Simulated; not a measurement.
# Be(0001) film, 6 layers, flat: channels in plane against thickness

Aim: the ballistic channels of flat films against thickness, first Be(0001) film, 6 layers, flat.

Main program and level: unnamed code; plane-wave DFT, PBE, PAW files; ballistic transport by layer matching (Landauer), zero bias.

Most raw output is cut from this account.

### Step 1. Starting point

The cell holds 12 atoms: 12 Be. Its edges and angles: a = 19.958 Å, b = 2.287 Å, c = 3.961 Å, α = 90.0°, β = 90.0°, γ = 90.0°. It derives from Be. Vacuum lies along a. The structure's axis is c.

### Step 2. With 6 layers

Vacuum lies along the first vector, which takes one k-point, and the current runs in the film's plane. One period is a perfect wire, so its channels are the result. Energies from -0.27 to 0.27 eV in steps of 0.036 eV cover the slope of the Fermi function at 300 K, so the program can form a conductance.

input.yaml reads:

```yaml
crystal:
  lattice:
    - [19.95825, 0.0, 0.0]
    - [0.0, 2.2866, 0.0]
    - [0.0, 0.0, 3.9605073766]
  atoms:
    - { symbol: Be, position: [0.22547067, 0.0, 0.0] }
    - { symbol: Be, position: [0.22547067, 0.5, 0.5] }
    - { symbol: Be, position: [0.3152405647, 0.0, 0.3333333333] }
    - { symbol: Be, position: [0.3152405647, 0.5, 0.8333333333] }
    - { symbol: Be, position: [0.4050104593, 0.0, 0.0] }
    - { symbol: Be, position: [0.4050104593, 0.5, 0.5] }
    - { symbol: Be, position: [0.494780354, 0.0, 0.3333333333] }
    - { symbol: Be, position: [0.494780354, 0.5, 0.8333333333] }
    - { symbol: Be, position: [0.5845502486, 0.0, 0.0] }
    - { symbol: Be, position: [0.5845502486, 0.5, 0.5] }
    - { symbol: Be, position: [0.6743201433, 0.0, 0.3333333333] }
    - { symbol: Be, position: [0.6743201433, 0.5, 0.8333333333] }
kpoints:
  mp_grid: { grid: [1, 18, 11] }
hamiltonian:
  xc: pbe
scf:
  occupations: { method: fermi_dirac, width: 0.1 }
output:
  transmission:
    leads: [[0, 0]]
    kmesh: [1, 54]
    e_range: [-0.27, 0.27]
    de: 0.036
```

Launch:

```
dft run input.yaml --threads 4 --pin off --max-ram 8192MiB --backend cpu --events-out ev --progress --plain --runs-dir out
```

The job ended after 8.7 min (4 threads of Arm Neoverse V2, shared host; peak memory 1.7 GiB; 33 min of CPU time).

This step gave:

| Quantity | Value |
| --- | --- |
| free energy | -1111.1443 eV |
| energy at zero smearing | -1111.1031 eV |
| Fermi energy | 1.570 eV |
| cell area | 45.64 Å² |
| estimated errors of the lead's conductance | 0, 9, 1.6 % (band edges, k-mesh, distance from neutral) |
| lead conductance per cell | 2.540 G₀ |

Per spin. The open channels, zone mean, lead by energy, zero at the Fermi level:

```
energy (eV)  open channels, zone mean, lead
     -0.270                            3.35
     -0.234                            3.35
     -0.198                            3.43
     -0.162                            3.39
     -0.126                            3.20
     -0.090                            2.83
     -0.054                            2.69
     -0.018                            2.57
      0.018                            2.39
      0.054                            2.46
      0.090                            2.24
      0.126                            2.24
      0.162                            2.13
      0.198                            2.06
      0.234                            1.91
      0.270                            1.69
```

The program's largest error estimate for it is 9 %, from the k-mesh.

### Step 3. With 7 layers, thickness 12.542 A

The film grows to 7 layers.

System of this step: Be(0001) film, 7 layers, flat. The cell holds 14 atoms: 14 Be. Cell: a = 21.750 Å, b = 2.287 Å, c = 3.961 Å, α = 90.0°, β = 90.0°, γ = 90.0°. It derives from Be. Vacuum lies along a. The structure's axis is c.

input.yaml reads:

```yaml
crystal:
  lattice:
    - [21.7499, 0.0, 0.0]
    - [0.0, 2.2866, 0.0]
    - [0.0, 0.0, 3.9605073766]
  atoms:
    - { symbol: Be, position: [0.206897503, 0.0, 0.0] }
    - { symbol: Be, position: [0.206897503, 0.5, 0.5] }
    - { symbol: Be, position: [0.2892725944, 0.0, 0.3333333333] }
    - { symbol: Be, position: [0.2892725944, 0.5, 0.8333333333] }
    - { symbol: Be, position: [0.3716476857, 0.0, 0.0] }
    - { symbol: Be, position: [0.3716476857, 0.5, 0.5] }
    - { symbol: Be, position: [0.4540227771, 0.0, 0.3333333333] }
    - { symbol: Be, position: [0.4540227771, 0.5, 0.8333333333] }
    - { symbol: Be, position: [0.5363978685, 0.0, 0.0] }
    - { symbol: Be, position: [0.5363978685, 0.5, 0.5] }
    - { symbol: Be, position: [0.6187729599, 0.0, 0.3333333333] }
    - { symbol: Be, position: [0.6187729599, 0.5, 0.8333333333] }
    - { symbol: Be, position: [0.7011480513, 0.0, 0.0] }
    - { symbol: Be, position: [0.7011480513, 0.5, 0.5] }
kpoints:
  mp_grid: { grid: [1, 18, 11] }
hamiltonian:
  xc: pbe
scf:
  occupations: { method: fermi_dirac, width: 0.1 }
output:
  transmission:
    leads: [[0, 0]]
    kmesh: [1, 54]
    e_range: [-0.27, 0.27]
    de: 0.036
```

Elapsed: 9.6 min, on 4 threads; peak memory 2 GiB; 37 min of CPU time.

Numbers from this step:

```
free energy                                : -1296.6729 eV
energy at zero smearing                    : -1296.6293 eV
Fermi energy                               : 2.088 eV
cell area                                  : 49.73 Å²
estimated errors of the lead's conductance : 0, 10.1, 1.9 % (band edges, k-mesh, distance from neutral)
lead conductance per cell                  : 2.856 G₀
```

Per spin. The open channels, zone mean, lead by energy, zero at the Fermi level:

```
energy (eV)  open channels, zone mean, lead
     -0.270                            3.46
     -0.234                            3.46
     -0.198                            3.54
     -0.162                            3.46
     -0.126                            3.39
     -0.090                            3.24
     -0.054                            3.02
     -0.018                            2.98
      0.018                            2.72
      0.054                            2.72
      0.090                            2.61
      0.126                            2.39
      0.162                            2.35
      0.198                            2.31
      0.234                            2.24
      0.270                            2.20
```

The lead conductance per cell is 2.86 G₀, 12 % over the 2.54 G₀ of the last finished run, no more than the error estimates, leads' steps apart, of 9 and 10 % together.

### Step 4. With 8 layers, thickness 14.333 A

The film grows to 8 layers.

System of this step: Be(0001) film, 8 layers, flat. The cell holds 16 atoms: 16 Be. Its edges and angles: a = 23.542 Å, b = 2.287 Å, c = 3.961 Å, α = 90.0°, β = 90.0°, γ = 90.0°. It derives from Be. Vacuum lies along a. The structure's axis is c.

input.yaml reads:

```yaml
crystal:
  lattice:
    - [23.54155, 0.0, 0.0]
    - [0.0, 2.2866, 0.0]
    - [0.0, 0.0, 3.9605073766]
  atoms:
    - { symbol: Be, position: [0.1911513898, 0.0, 0.0] }
    - { symbol: Be, position: [0.1911513898, 0.5, 0.5] }
    - { symbol: Be, position: [0.2672572537, 0.0, 0.3333333333] }
    - { symbol: Be, position: [0.2672572537, 0.5, 0.8333333333] }
    - { symbol: Be, position: [0.3433631176, 0.0, 0.0] }
    - { symbol: Be, position: [0.3433631176, 0.5, 0.5] }
    - { symbol: Be, position: [0.4194689814, 0.0, 0.3333333333] }
    - { symbol: Be, position: [0.4194689814, 0.5, 0.8333333333] }
    - { symbol: Be, position: [0.4955748453, 0.0, 0.0] }
    - { symbol: Be, position: [0.4955748453, 0.5, 0.5] }
    - { symbol: Be, position: [0.5716807092, 0.0, 0.3333333333] }
    - { symbol: Be, position: [0.5716807092, 0.5, 0.8333333333] }
    - { symbol: Be, position: [0.6477865731, 0.0, 0.0] }
    - { symbol: Be, position: [0.6477865731, 0.5, 0.5] }
    - { symbol: Be, position: [0.723892437, 0.0, 0.3333333333] }
    - { symbol: Be, position: [0.723892437, 0.5, 0.8333333333] }
kpoints:
  mp_grid: { grid: [1, 18, 11] }
hamiltonian:
  xc: pbe
scf:
  occupations: { method: fermi_dirac, width: 0.1 }
output:
  transmission:
    leads: [[0, 0]]
    kmesh: [1, 54]
    e_range: [-0.27, 0.27]
    de: 0.036
```

It took 13 min on 4 threads; peak memory 2.3 GiB.

This step gave:

- free energy: -1482.2010 eV
- energy at zero smearing: -1482.1544 eV
- Fermi energy: 2.534 eV
- cell area: 53.83 Å²
- estimated errors of the lead's conductance: 0, 9.2, 1.6 % (band edges, k-mesh, distance from neutral)
- lead conductance per cell: 3.112 G₀

Per spin. Table of open channels, zone mean, lead by energy, zero at the Fermi level:

```
energy (eV)  open channels, zone mean, lead
     -0.270                            3.69
     -0.234                            3.69
     -0.198                            3.83
     -0.162                            3.61
     -0.126                            3.46
     -0.090                            3.39
     -0.054                            3.31
     -0.018                            3.31
      0.018                            3.09
      0.054                            2.87
      0.090                            2.65
      0.126                            2.54
      0.162                            2.54
      0.198                            2.43
      0.234                            2.39
      0.270                            2.28
```

The lead conductance per cell is 3.11 G₀, 9.0 % over the 2.86 G₀ of the last finished run, within the error estimates, leads' steps apart, of 10 and 9.2 %.

### Step 5. With 10 layers, thickness 17.916 A

The film grows to 10 layers.

System of this step: Be(0001) film, 10 layers, flat. The cell holds 20 atoms: 20 Be. Cell: a = 27.125 Å, b = 2.287 Å, c = 3.961 Å, α = 90.0°, β = 90.0°, γ = 90.0°. It derives from Be. Vacuum lies along a. The structure's axis is c.

input.yaml reads:

```yaml
crystal:
  lattice:
    - [27.12485, 0.0, 0.0]
    - [0.0, 2.2866, 0.0]
    - [0.0, 0.0, 3.9605073766]
  atoms:
    - { symbol: Be, position: [0.1658995349, 0.0, 0.0] }
    - { symbol: Be, position: [0.1658995349, 0.5, 0.5] }
    - { symbol: Be, position: [0.2319515131, 0.0, 0.3333333333] }
    - { symbol: Be, position: [0.2319515131, 0.5, 0.8333333333] }
    - { symbol: Be, position: [0.2980034913, 0.0, 0.0] }
    - { symbol: Be, position: [0.2980034913, 0.5, 0.5] }
    - { symbol: Be, position: [0.3640554694, 0.0, 0.3333333333] }
    - { symbol: Be, position: [0.3640554694, 0.5, 0.8333333333] }
    - { symbol: Be, position: [0.4301074476, 0.0, 0.0] }
    - { symbol: Be, position: [0.4301074476, 0.5, 0.5] }
    - { symbol: Be, position: [0.4961594258, 0.0, 0.3333333333] }
    - { symbol: Be, position: [0.4961594258, 0.5, 0.8333333333] }
    - { symbol: Be, position: [0.5622114039, 0.0, 0.0] }
    - { symbol: Be, position: [0.5622114039, 0.5, 0.5] }
    - { symbol: Be, position: [0.6282633821, 0.0, 0.3333333333] }
    - { symbol: Be, position: [0.6282633821, 0.5, 0.8333333333] }
    - { symbol: Be, position: [0.6943153603, 0.0, 0.0] }
    - { symbol: Be, position: [0.6943153603, 0.5, 0.5] }
    - { symbol: Be, position: [0.7603673384, 0.0, 0.3333333333] }
    - { symbol: Be, position: [0.7603673384, 0.5, 0.8333333333] }
kpoints:
  mp_grid: { grid: [1, 18, 11] }
hamiltonian:
  xc: pbe
scf:
  occupations: { method: fermi_dirac, width: 0.1 }
output:
  transmission:
    leads: [[0, 0]]
    kmesh: [1, 54]
    e_range: [-0.27, 0.27]
    de: 0.036
```

Wall time 23 min (4 threads); peak memory 3.2 GiB.

This step gave:

```
free energy                                : -1853.2537 eV
energy at zero smearing                    : -1853.2019 eV
Fermi energy                               : 3.254 eV
cell area                                  : 62.02 Å²
estimated errors of the lead's conductance : 0, 9, 0.7 % (band edges, k-mesh, distance from neutral)
lead conductance per cell                  : 3.560 G₀
```

Per spin. Open channels, zone mean, lead against energy, zero at the Fermi level:

```
energy (eV)  open channels, zone mean, lead
     -0.270                            3.91
     -0.234                            3.94
     -0.198                            4.06
     -0.162                            3.91
     -0.126                            3.83
     -0.090                            3.80
     -0.054                            3.69
     -0.018                            3.69
      0.018                             3.5
      0.054                            3.35
      0.090                            3.13
      0.126                            2.98
      0.162                            2.91
      0.198                            2.91
      0.234                            2.69
      0.270                            2.69
```

The lead conductance per cell is 3.56 G₀, 14 % over the 3.11 G₀ of the last finished run, no more than the error estimates, leads' steps apart, of 9.2 and 9 % together.

### Step 6. The ladder

Times are for 4 threads of Arm Neoverse V2, shared host. The runs compared:

```
no.  layers  lead conductance per cell (G₀)     time  memory (GiB)
  1       6                           2.540  8.7 min           1.7
  2       7                           2.856  9.6 min           2.0
  3       8                           3.112   13 min           2.3
  4      10                           3.560   23 min           3.2
```

The runs together. Table of open channels, zone mean by energy, zero at the Fermi level:

```
energy (eV)     6     7     8    10
     -0.270  3.35  3.46  3.69  3.91
     -0.234  3.35  3.46  3.69  3.94
     -0.198  3.43  3.54  3.83  4.06
     -0.162  3.39  3.46  3.61  3.91
     -0.126  3.20  3.39  3.46  3.83
     -0.090  2.83  3.24  3.39  3.80
     -0.054  2.69  3.02  3.31  3.69
     -0.018  2.57  2.98  3.31  3.69
      0.018  2.39  2.72  3.09   3.5
      0.054  2.46  2.72  2.87  3.35
      0.090  2.24  2.61  2.65  3.13
      0.126  2.24  2.39  2.54  2.98
      0.162  2.13  2.35  2.54  2.91
      0.198  2.06  2.31  2.43  2.91
      0.234  1.91  2.24  2.39  2.69
      0.270  1.69  2.20  2.28  2.69
```

### Step 7. Outcome

| Property | Result |
| --- | --- |
| conductance per cell, 6 layers | 2.54 G₀ |
| conductance per cell, 7 layers | 2.86 G₀ |
| conductance per cell, 8 layers | 3.11 G₀ |
| conductance per cell, 10 layers | 3.56 G₀ |

In words: The conductance per cell width goes from 2.54 G0 at 6 to 3.56 G0 at 10 layers. Over the film's own cross-section (layers × spacing × width) the conductance runs from 0.80 to 0.67×10¹⁵ S/m²; that nominal section leaves out the charge that spills into the vacuum, which flatters the thinnest films. The gains from one thickness to the next are 0.32, 0.26 and 0.22 G0 per added layer; their spread isn't beyond the error estimates. The film repeats perfectly along the current, so nothing scatters; its faces are clean and not relaxed. The program's error estimate for the conductance, leads' steps apart, is near 10 %.

[Logs are printed without paths, hosts, clocks, repeated set-up lines and the standing remarks that a program may print on its own settings, such as how far it seeks lower states.]

[Hosts, paths, dates, database ids (printed as entryN), source tags and the programs' standing remarks are cut or masked in the printed files.]
